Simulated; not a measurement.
# One crystal, many levels of theory: MoS2/WS2 (heterobilayer)

Wanted: a ladder of band gaps for MoS2/WS2 (heterobilayer), from density functionals to G0W0.

Program: an electronic-structure code. Level of theory: density functionals, hybrids and G0W0, plane waves, PAW. Results are calculated unless marked as measured.

### 1. Set-up

The cell holds 6 atoms: 1 Mo, 4 S and 1 W. Cell: a = 3.119 Å, b = 3.119 Å, c = 41.100 Å, α = 90.0°, β = 90.0°, γ = 120.0°. Regions: layer 1 (MoS2), 3 atoms (1 Mo and 2 S); layer 2 (WS2), 3 atoms (1 W and 2 S). Vacuum lies along c.

The structure was relaxed with PBEsol-D3(BJ). The runs that relaxed it are not among those shown. Spin-orbit coupling is left out unless a step names it. The default PAW set here is soft_1. Its files were made with PBE; for other functionals the partial waves and projectors stay those of PBE. The Coulomb interaction is cut off across the vacuum.

### 2. PBEsol on the 9×9×1 mesh

Levels along a band path and on the mesh show where this functional puts the band edges.

This step: DFT, PBEsol, plane waves, PAW.

Contents of input.yaml:

```yaml
crystal:
  lattice:
    - [3.1191152314, 0.0, 0.0]
    - [-1.5595576157, 2.7012330277, 0.0]
    - [0.0, 0.0, 41.1]
  atoms:
    - { symbol: Mo, position: [0.3333333333, 0.6666666667, 0.4289241179] }
    - { symbol: S, position: [0.6666666667, 0.3333333333, 0.4668383711] }
    - { symbol: S, position: [0.6666666667, 0.3333333333, 0.3908891087] }
    - { symbol: W, position: [0.6666666667, 0.3333333333, 0.5708371554] }
    - { symbol: S, position: [0.0, 0.0, 0.6091108913] }
    - { symbol: S, position: [0.0, 0.0, 0.5325929808] }
  periodic: [true, true, false]
kpoints:
  mp_grid: { grid: [9, 9, 1] }
  band_path:
    path:
      - [0, 0, 0]
      - [0.5, 0, 0]
      - [0.3333333333333, 0.3333333333333, 0]
      - [0, 0, 0]
    npoints: 10
hamiltonian:
  xc: pbesol
  pseudopotentials: { kind: paw, paw: { folder: "./paw" } }
scf:
  occupations: { method: fermi_dirac, width: 0.02 }
  n_extra_bands: 6
output:
  eigenvalues: true
  write_density: true
  write_potential: true
  elf: true
  volumetric_format: npy
```

On the command line:

```sh
dft run input.yaml --threads 3 --pin off --max-ram 92160MiB --backend cuda --events-out ev --progress --plain --runs-dir out --devices 1 --max-vram 13GiB
```

Numbers of over 12 decimals in the logs are rounded to 6 here.

What it wrote:

```text
Warning: <dir> the record states the generating functional pbe (its physics header spells it `PBE`), which answers neither for hamiltonian.xc's functional nor for the pbesol family's — results may be inconsistent (PPs are generated against a specific XC)
Warning: <dir> the record states the generating functional pbe (its physics header spells it `PBE`), which answers neither for hamiltonian.xc's functional nor for the pbesol family's — results may be inconsistent (PPs are generated against a specific XC)
Warning: <dir> the record states the generating functional pbe (its physics header spells it `PBE`), which answers neither for hamiltonian.xc's functional nor for the pbesol family's — results may be inconsistent (PPs are generated against a specific XC)
scf.n_extra_bands = 6 over 26 filled bands (N_el = 52.0): the run solves 32 bands
GPUs: using 1 of 1 available (devices: 1).
Engine: dft, x86_64-unknown-linux-gnu
Pseudopotentials: kind: paw
Pseudopotential: Mo, paw, valence charge 14, recommended cutoff 420 eV (normal), <dir>
Pseudopotential: S, paw, valence charge 6, recommended cutoff 420 eV (normal), <dir>
Pseudopotential: W, paw, valence charge 14, recommended cutoff 420 eV (normal), <dir>
Functional definition: PBEsol
  exchange = pbesol_x
  correlation = pbesol_c
device memory: the entry about to start is reckoned to put 3.0 GiB on a device that reports 34.4 GiB free (of which the cap on the GPU budget leaves the run 13.0 GiB)
GPU FFT provider: cuFFT
GPU libraries: cuBLAS 13.8.2, cuFFT 12.4.0, cuSOLVER 12.3.4
Crystal: 6 atoms, lattice volume = 346.286 Å³
Basis set: ecut = 420 eV, 6713 PW (Γ)
Bands: 32, of which v1, the nominal top of the filled ones, is band 26 counted from 1 (25 counted from 0)
Symmetry: 6 space group operations
Space group: P3m1 (ITA 156), of the structure as read, at distance tolerance 7.0e-5 Å
k-points: 12 of 81 (time reversal used)
Non-local potential: Mo, projectors of the file, l = 0: 3, l = 1: 2, l = 2: 2, l = 3: 1
Non-local potential: S, projectors of the file, l = 0: 2, l = 1: 2, l = 2: 1
Non-local potential: W, projectors of the file, l = 0: 3, l = 1: 2, l = 2: 2, l = 3: 1
PAW form: soft (Blöchl's): semilocal exchange-correlation on the pseudo side does not see the compensation charge
PAW frozen core: Mo, regenerated for the run's functional, and the local potential with it (the file was generated under x = pbe(κ = 0.804, μ = 0.219515), c = pbe(β = 0.066725))
PAW frozen core: S, regenerated for the run's functional, and the local potential with it (the file was generated under x = pbe(κ = 0.804, μ = 0.219515), c = pbe(β = 0.066725))
PAW frozen core: W, regenerated for the run's functional, and the local potential with it (the file was generated under x = pbe(κ = 0.804, μ = 0.219515), c = pbe(β = 0.066725))
PAW one-centre angular grid: Mo, 590 points (default); XC on 64 Gauss nodes
PAW one-centre angular grid: S, 110 points (default); XC on 64 Gauss nodes
PAW one-centre angular grid: W, 590 points (default); XC on 64 Gauss nodes
Initial wavefunctions: pseudopotential atomic-orbital guess
GPU buffer pool allocated for 165888 grid points (all kernels)
GPU transforms: local potential and band sums: pruned to the plane-wave sphere, on 24×24×288
Functional: x = pbesol(κ = 0.804, μ = 0.123457), c = pbesol(β = 0.046)
SCF iter   1: F=—  HF=-18702.009227 eV  |F-HF|=—  |Δ(HF+E_count)|=         —  Δρ=3.76e-2  dr2=6.76e0  ethr=3.10e-3  ⟨swp⟩=19.5  Hψ=3583  notcnv=0
preconditioner: auto → Resta (q_TF=auto, 1.989 Å⁻¹)  ε∞=2.9  [insulator: Δε(μ)=0.963 eV  Ē_g=8.798 eV  σ=0.020 eV  W_gap=1.00  n_scr=26 (ndim 8)  ℏωp=12.0 eV  f_vac=0.689  D(μ)=0.00/eV (n_scr^D=0)  ε∞_Penn≈2.9  vacuum switching on, ρ_ref=5.6e-3 e/Å³]
SCF iter   2: F=—  HF=-18700.816011 eV  |F-HF|=—  |Δ(HF+E_count)|=    1.19e0  Δρ=2.06e-2  dr2=4.20e0  ethr=3.10e-3  ⟨swp⟩=4.6  Hψ=1111  notcnv=0  defer=12
preconditioner: auto → LDOS  [insulator: Δε(μ)=0.077 eV  Ē_g=8.103 eV  σ=0.020 eV  W_gap=0.73  n_scr=26 (ndim 8)  ℏωp=12.0 eV  f_vac=0.689  D(μ)=0.38/eV (n_scr^D=4)  ε∞_Penn≈3.2  β→1.0]
SCF iter   3: F=—  HF=-18700.589217 eV  |F-HF|=—  |Δ(HF+E_count)|=   2.27e-1  Δρ=1.22e-2  dr2=2.46e0  ethr=3.10e-3  ⟨swp⟩=5.2  Hψ=1113  notcnv=0  defer=12
SCF iter   4: F=—  HF=-18700.404772 eV  |F-HF|=—  |Δ(HF+E_count)|=   1.84e-1  Δρ=7.93e-3  dr2=2.18e0  ethr=3.10e-3  ⟨swp⟩=4.1  Hψ=714  notcnv=0  defer=12
SCF iter   5: F=—  HF=-18700.209316 eV  |F-HF|=—  |Δ(HF+E_count)|=   1.95e-1  Δρ=3.25e-3  dr2=9.37e-2  ethr=3.10e-3  ⟨swp⟩=3.9  Hψ=649  notcnv=0
SCF iter   6: F=—  HF=-18700.237374 eV  |F-HF|=—  |Δ(HF+E_count)|=   2.81e-2  Δρ=3.10e-3  dr2=1.91e-1  ethr=1.80e-4  ⟨swp⟩=4.6  Hψ=973  notcnv=0  defer=24
SCF iter   7: F=—  HF=-18700.221883 eV  |F-HF|=—  |Δ(HF+E_count)|=   1.55e-2  Δρ=1.57e-3  dr2=5.50e-2  ethr=1.80e-4  ⟨swp⟩=5.3  Hψ=1271  notcnv=0
SCF iter   8: F=—  HF=-18700.215844 eV  |F-HF|=—  |Δ(HF+E_count)|=   6.04e-3  Δρ=8.08e-4  dr2=9.01e-3  ethr=1.06e-4  ⟨swp⟩=4.3  Hψ=748  notcnv=0
SCF iter   9: F=—  HF=-18700.214525 eV  |F-HF|=—  |Δ(HF+E_count)|=   1.32e-3  Δρ=2.53e-4  dr2=3.39e-4  ethr=1.73e-5  ⟨swp⟩=3.4  Hψ=863  notcnv=0
SCF iter  10: F=—  HF=-18700.214525 eV  |F-HF|=—  |Δ(HF+E_count)|=   1.61e-7  Δρ=1.04e-4  dr2=4.29e-5  ethr=6.52e-7  ⟨swp⟩=3.2  Hψ=872  notcnv=0
SCF iter  11: F=—  HF=-18700.214847 eV  |F-HF|=—  |Δ(HF+E_count)|=   3.22e-4  Δρ=3.06e-5  dr2=8.95e-6  ethr=8.25e-8  ⟨swp⟩=3.4  Hψ=867  notcnv=0
SCF iter  12: F=—  HF=-18700.214846 eV  |F-HF|=—  |Δ(HF+E_count)|=   1.19e-6  Δρ=1.14e-5  dr2=1.42e-6  ethr=1.72e-8  ⟨swp⟩=3.1  Hψ=758  notcnv=0
SCF iter  13: F=—  HF=-18700.214846 eV  |F-HF|=—  |Δ(HF+E_count)|=   2.36e-8  Δρ=6.58e-6  dr2=5.46e-7  ethr=2.73e-9  ⟨swp⟩=3.2  Hψ=766  notcnv=0
SCF iter  14: F=-18700.214846 eV  HF=-18700.214846 eV  |F-HF|=5.24e-8  |Δ(HF+E_count)|=   4.29e-8  Δρ=2.84e-6  dr2=6.94e-8  ethr=1.92e-10  ⟨swp⟩=5.7  Hψ=1676  notcnv=0
SCF 1 converged in 14 iterations: F = -18700.214846 eV  dr2 = 6.94e-8
[...]
device memory: the entry about to start is reckoned to put 3.9 GiB on a device that reports 36.8 GiB free (of which the cap on the GPU budget leaves the run 13.0 GiB)
NSCF: frozen V_eff on 31 k-points
WARN: The output density's exchange-correlation potential varies sharply where the density is thin. Do not read a vacuum level from v_tot or v_xc, or from such a field of the output density. On a cell that repeats whose density bears no net charge and no dipole along the vacuum's axis use v_es (v_loc + v_h of the components); under efield.dipole_correction with no amplitude use v_es + v_field, which holds any externa [...]
SCF converged after 14 iterations
Free energy (F): -18700.214846 eV
Harris-Foulkes:  -18700.214846 eV  (|F-HF|=5.24e-8)
Internal energy: -18700.214846 eV  (E = F + TS)
E sigma→0 (E₀):  -18700.214846 eV
Fermi energy:    -4.608084 eV
--- Per-component energies (eV) ---
  E_band       = -1200.904819
  E_kinetic    = 1273.137546
  E_local      = -196194.909983  (includes V_loc(G=0)·N_el)
  E_nonlocal   = 266.209882
  E_hartree    = 97301.497858
  E_xc         = -796.195794
  E_vxc        = -784.692905  (∫ρ·V_xc dr)
  E_paw        = -13974.558705  (= ΣΔE_a)
  E_vpaw       = -363.672557  (= ΣTr[D̂ρ^β])
  E_aug_tail   = 0.000195  (compensation charges beyond the density's cutoff)
  E_ewald      = 93423.925199
  E_core_change = 0.678955  (= ΣΔE_core)
  E_smearing   = -0.000000  (= −TS)
  E_closure    = 0.000000  (closes the sum)
  Σ components = -18700.214846   (vs F -18700.214846, Δ=0.00e0)
--- Band table (eV; the first three rows and the last of 12) ---
  k-point 0: bands = [... 22 lower, -7.3003, -7.2278, -6.2346, -5.1743, -2.9837, -2.9837, -2.7530, -2.7530, ... 2 higher]
  k-point 1: bands = [... 22 lower, -7.2529, -6.7837, -6.2607, -5.5379, -3.1720, -3.1299, -2.9757, -2.9686, ... 2 higher]
  k-point 2: bands = [... 22 lower, -7.5383, -6.9657, -6.6251, -6.4329, -3.7614, -3.3516, -3.3039, -3.0552, ... 2 higher]
  k-point 11: bands = [... 22 lower, -8.3161, -8.0384, -5.8546, -5.8062, -3.9931, -3.7438, -2.9004, -2.6423, ... 2 higher]
```

Wall time 14 s (1 × NVIDIA H100 80GB HBM3 (shared by 6 runs) with 3 threads of AMD EPYC 7R13 (Zen 3), shared host); peak memory 1 GiB.

In the SCF lines HF is the Harris–Foulkes energy and dr2 the Hartree energy of the density residual, in eV; the loop may stop once dr2 is under the threshold and the program's other checks hold. Hψ counts applications of the Hamiltonian.

This step gave:

* filled bands: 26
* gap: 1.106 eV
* valence top at: Γ
* conduction bottom at: k = (0.167, 0.167, 0.000)
* least direct gap: 1.813 eV
* cell height: 41.10 Å
* thickness between outer atoms: 8.969 Å
* ionisation potential (top face): 5.090 eV
* electron affinity (top face): 3.983 eV

Over mesh and path the gap is 1.106 eV, from k = Γ to k = (0.167, 0.167, 0.000). The least direct gap found is 1.813 eV, at k = (0.333, 0.333, 0.000). On the 9×9×1 mesh alone the same run gives 1.181 eV, so that mesh misses an edge of PBEsol: 1.181 − 1.106 = +0.075 eV. The program's warnings for this run: pseudo functional mismatch; xc potential rough in thin density.

### 3. PBEsol+SOC on the 9×9×1 mesh

This run has two-component orbitals with spin-orbit coupling.

This step: DFT, PBEsol with spin-orbit coupling, plane waves, PAW.

input.yaml, as its differences from that of step 2:

```diff
@@ -17,18 +17,17 @@
     path:
-      - [0, 0, 0]
-      - [0.5, 0, 0]
-      - [0.3333333333333, 0.3333333333333, 0]
-      - [0, 0, 0]
-    npoints: 10
+      - [0.0, 0.0, 0.0]
+      - [0.5, 0.0, 0.0]
+      - [0.3333333333, 0.3333333333, 0.0]
+      - [0.1666666667, 0.1666666667, 0.0]
+    npoints: 1
 hamiltonian:
   xc: pbesol
-  pseudopotentials: { kind: paw, paw: { folder: "./paw" } }
+  pseudopotentials: { kind: paw_fr, paw: { folder: "./paw" } }
 scf:
   occupations: { method: fermi_dirac, width: 0.02 }
-  n_extra_bands: 6
+  n_extra_bands: 12
+magnetization:
+  noncollinear: true
+  spin_orbit: true
 output:
   eigenvalues: true
-  write_density: true
-  write_potential: true
-  elf: true
-  volumetric_format: npy
```

What it wrote:

```text
[...]
GPUs: using 1 of 1 available (devices: 1).
[...]
non-collinear run that drives no moment, with spin-orbit: no starting moment large enough to seed its density (crystal.atoms[].spin), no starting occupations that ask for one, no magnetisation constraint and no magnetic field, so the semilocal B_xc is pinned to zero
[...]
GPU FFT provider: cuFFT
GPU libraries: cuBLAS 13.8.2, cuFFT 12.4.0, cuSOLVER 12.3.4
Crystal: 6 atoms, lattice volume = 346.286 Å³
Basis set: ecut = 420 eV, 6713 PW (Γ)
Bands: 64, of which v1, the nominal top of the filled ones, is band 52 counted from 1 (51 counted from 0)
Symmetry: 6 space group operations + 6 with time reversal
[...]
k-points: 12 of 81 (time reversal used)
Projection manifold: j_resolved (fully-relativistic pseudo-atomic orbitals)
[...]
GPU buffer pool allocated for 165888 grid points (all kernels)
[...]
site 1: m = (+0.0000, +0.0000, +0.0000) μB, |m| = 0.0000 μB  (R = 0.98 Å)
  site 2: m = (+0.0000, +0.0000, +0.0000) μB, |m| = 0.0000 μB  (R = 0.98 Å)
  site 3: m = (+0.0000, +0.0000, +0.0000) μB, |m| = 0.0000 μB  (R = 0.99 Å)
  site 4: m = (+0.0000, +0.0000, +0.0000) μB, |m| = 0.0000 μB  (R = 0.99 Å)
  site 5: m = (+0.0000, +0.0000, +0.0000) μB, |m| = 0.0000 μB  (R = 0.99 Å)
Free energy (F): -18725.506581 eV
[...]
Internal energy: -18725.506581 eV  (E = F + TS)
E sigma→0 (E₀):  -18725.506581 eV
Fermi energy:    -4.625141 eV
[...]
--- Band table (eV; the first three rows and the last of 12) ---
  k-point 0: bands = [... 48 lower, -6.2118, -6.2118, -5.1642, -5.1642, -3.0211, -3.0211, -2.9603, -2.9603, ... 8 higher]
  k-point 1: bands = [... 48 lower, -6.2450, -6.2423, -5.5351, -5.5238, -3.2047, -3.1877, -3.1472, -3.1378, ... 8 higher]
  k-point 2: bands = [... 48 lower, -6.6122, -6.6047, -6.4344, -6.4157, -3.7806, -3.7651, -3.3938, -3.3804, ... 8 higher]
  k-point 11: bands = [... 48 lower, -6.0026, -5.9249, -5.7800, -5.5972, -3.9970, -3.9936, -3.7943, -3.7504, ... 8 higher]
[key lines of the parts left out:]
SCF converged after 13 iterations
Magnetization: |M| = 0.0000 μB,  M = (+0.0000, +0.0000, +0.0000) μB
```

It took 12 s on 1 × NVIDIA H100 80GB HBM3 (shared by 6 runs) with 3 threads; peak memory 1.1 GiB; 19 s of CPU time.

This step gave:

```yaml
gap: 1.031 eV
valence_top_at: Γ
conduction_bottom_at: k = (0.167, 0.167, 0.000)
least_direct_gap: 1.600 eV
cell_height: 41.10 Å
thickness_between_outer_atoms: 8.969 Å
ionisation_potential_top_face: 5.079 eV
electron_affinity_top_face: 4.049 eV
```

Over mesh and listed points the gap is 1.031 eV, from k = Γ to k = (0.167, 0.167, 0.000). The least direct gap found is 1.600 eV, at k = (0.333, 0.333, 0.000). On the 9×9×1 mesh alone the same run gives 1.115 eV, so that mesh misses an edge of PBEsol+SOC: 1.115 − 1.031 = +0.084 eV. PBEsol+SOC against PBEsol: 1.031 − 1.106 = −0.075 eV, with the same mesh, set of files (read in its fully relativistic form for the spin-orbit run) and cutoff, and both edges at the same k points. The spin-orbit run sees mesh and listed points alone, so its gap is an upper bound: the coupling can move an edge off these points, the more so as this crystal has no centre of inversion, and the change over the zone, its sign included where it is small, is not known. The program's warnings for this run: pseudo functional mismatch.

### 4. HSE06 on the 9×9×1 mesh

HSE06 mixes in a quarter of exact exchange at short range.

This step: DFT, HSE06, plane waves, PAW.

input.yaml, as its differences from that of step 3:

```diff
@@ -23,10 +23,7 @@
 hamiltonian:
-  xc: pbesol
-  pseudopotentials: { kind: paw_fr, paw: { folder: "./paw" } }
+  xc: hse06
+  pseudopotentials: { kind: paw, paw: { folder: "./paw" } }
 scf:
-  occupations: { method: fermi_dirac, width: 0.02 }
-  n_extra_bands: 12
-magnetization:
-  noncollinear: true
-  spin_orbit: true
+  occupations: { method: fixed }
+  n_extra_bands: 6
 output:
```

What it wrote:

```text
[...]
GPUs: using 1 of 1 available (devices: 1).
[...]
davidson cushion auto → on  (no smearing: the cushion is to keep the highest requested band from converging to the state above it; pin scf.eigensolver.cushion to override)
[...]
GPU FFT provider: cuFFT
GPU libraries: cuBLAS 13.8.2, cuFFT 12.4.0, cuSOLVER 12.3.4
Crystal: 6 atoms, lattice volume = 346.286 Å³
Basis set: ecut = 420 eV, 6713 PW (Γ)
[...]
k-point 0: bands = [... 22 lower, -7.8845, -7.8845, -6.6748, -5.5511, -2.6509, -2.6509, -2.3980, -2.3980, ... 2 higher]
  k-point 1: bands = [... 22 lower, -7.8803, -7.4072, -6.7204, -5.9499, -2.8771, -2.7901, -2.6858, -2.6391, ... 2 higher]
  k-point 2: bands = [... 22 lower, -8.2365, -7.6271, -7.1258, -6.9317, -3.5095, -3.1001, -3.0087, -2.7612, ... 2 higher]
  k-point 11: bands = [... 22 lower, -9.1304, -8.8550, -6.2417, -6.1553, -3.8919, -3.5666, -2.4820, -2.1779, ... 2 higher]
  the weakly bound empty levels are not read free of the cell's end (exact_exchange)
[key lines of the parts left out:]
Free energy (F): -18960.209276 eV
Fermi energy:    -5.551059 eV
```

Run time: 44 s. Hardware: 1 × NVIDIA H100 80GB HBM3 (shared by 6 runs) with 3 threads; peak memory 1.9 GiB; 59 s of CPU time.

Numbers from this step:

| Property | Result |
| --- | --- |
| gap | 1.659 eV |
| valence top at | Γ |
| conduction bottom at | K |
| least direct gap | 2.263 eV |
| ionisation potential (top face) | 5.473 eV |
| electron affinity (top face) | 3.813 eV |
| exact-exchange fraction | 0.25 |

Over mesh and listed points the gap is 1.659 eV, from k = Γ to k = (0.333, 0.333, 0.000). The least direct gap found is 2.263 eV, at k = (0.333, 0.333, 0.000). HSE06 against PBEsol: 1.659 − 1.106 = +0.553 eV. Mesh, set of files and cutoff are the same, but the conduction bottom lies at another k point, so this need not be the shift of one pair of states. The program's warnings for this run: metallic iterate.

### 5. G0W0@PBEsol, 9×9×1 mesh, 671 empty bands, screening to 90 eV

G0W0 replaces the xc potential by a self-energy built once from the orbitals of the start. Levels are corrected in the window of bands that the input names, at points of the mesh.

This step: G0W0 on PBEsol, plane waves, PAW.

input.yaml, as its differences from that of step 4:

```diff
@@ -15,11 +15,4 @@
   mp_grid: { grid: [9, 9, 1] }
-  band_path:
-    path:
-      - [0.0, 0.0, 0.0]
-      - [0.5, 0.0, 0.0]
-      - [0.3333333333, 0.3333333333, 0.0]
-      - [0.1666666667, 0.1666666667, 0.0]
-    npoints: 1
 hamiltonian:
-  xc: hse06
+  xc: pbesol
   pseudopotentials: { kind: paw, paw: { folder: "./paw" } }
@@ -27,4 +20,8 @@
   occupations: { method: fixed }
-  n_extra_bands: 6
-output:
-  eigenvalues: true
+  convergence: { dr2_threshold: 1.0e-10 }
+gw:
+  n_empty_bands: 671
+  ecut_chi: 90.0
+  qp_bands: [v2, c2]
+  qp_kpoints: band_edges
+  screening: { model: contour_deformation }
```

What it wrote:

```text
[...]
GPUs: using 1 of 1 available (devices: 1).
[...]
GPU FFT provider: cuFFT
GPU libraries: cuBLAS 13.8.2, cuFFT 12.4.0, cuSOLVER 12.3.4
Crystal: 6 atoms, lattice volume = 346.286 Å³
Basis set: ecut = 420 eV, 6713 PW (Γ)
Bands: 32, of which v1, the nominal top of the filled ones, is band 26 counted from 1 (25 counted from 0)
Symmetry: 6 space group operations
[...]
1    28     -3.1299   -13.7732    -4.1123   -18.5038  0.7394    -2.5026    -2.5116  root
[...]
11    25     -5.8545   -19.2863     0.4279   -18.9477  0.7356    -5.7653    -5.7651  root
    11    26     -5.8064   -18.8159     0.4875   -18.2411  0.7515    -5.8938    -5.8937  root
    11    27     -3.9930   -16.1803    -3.7769   -20.6701  0.7320    -3.2698    -3.2802  root
    11    28     -3.7439   -15.8434    -3.6895   -20.1229  0.7518    -3.1477    -3.1540  root
[key lines of the parts left out:]
SCF converged after 17 iterations
Free energy (F): -18700.214846 eV
Fermi energy:    -5.174343 eV
```

Run time: 2.4 min. Hardware: 1 × NVIDIA H100 80GB HBM3 (shared by 6 runs) with 3 threads; peak memory 3.2 GiB.

Numbers from this step:

```yaml
bands_summed: 697
plane_waves_in_the_screening_matrix: 717
g0w0_gap_over_the_corrected_points: 1.806 eV
k_of_the_valence_top: 0, 0, 0
k_of_the_conduction_bottom: 0.1111, 0.2222, 0
starting_gap_on_the_mesh: 1.181 eV
z_at_the_valence_top: 0.7454
z_at_the_conduction_bottom: 0.7471
least_direct_g0w0_gap_over_the_corrected_points: 2.485 eV
```

Over 10 of 12 irreducible mesh points the G0W0 gap is 1.806 eV, from k = Γ to k = (0.111, 0.222, 0.000). The PBEsol gap of this run on the mesh is 1.181 eV. Other states bound it: the two that bound the G0W0 gap lie 1.186 eV apart in PBEsol, so state for state the correction is 1.806 − 1.186 = +0.620 eV, while gap against gap it is 1.806 − 1.181 = +0.625 eV. The program's warnings for this run: pseudo functional mismatch.

(Continued in part 2 of 2.)

[Paths, hosts, dates, memory and timing lines, banners, echoed tables and standing remarks are left out of the program output.]

[Logs are printed without paths, hosts, clocks, repeated set-up lines and the standing remarks that a program may print on its own settings, such as how far it seeks lower states.]

[Runs of the session that timed out or met a known fault of the program may be left out.]

[Cells called generated may have been cut or substituted from an entry of the Crystallography Open Database or the Materials Project.]

[Hosts, paths, dates, database ids (printed as entryN), source tags and the programs' standing remarks are cut or masked in the printed files.]
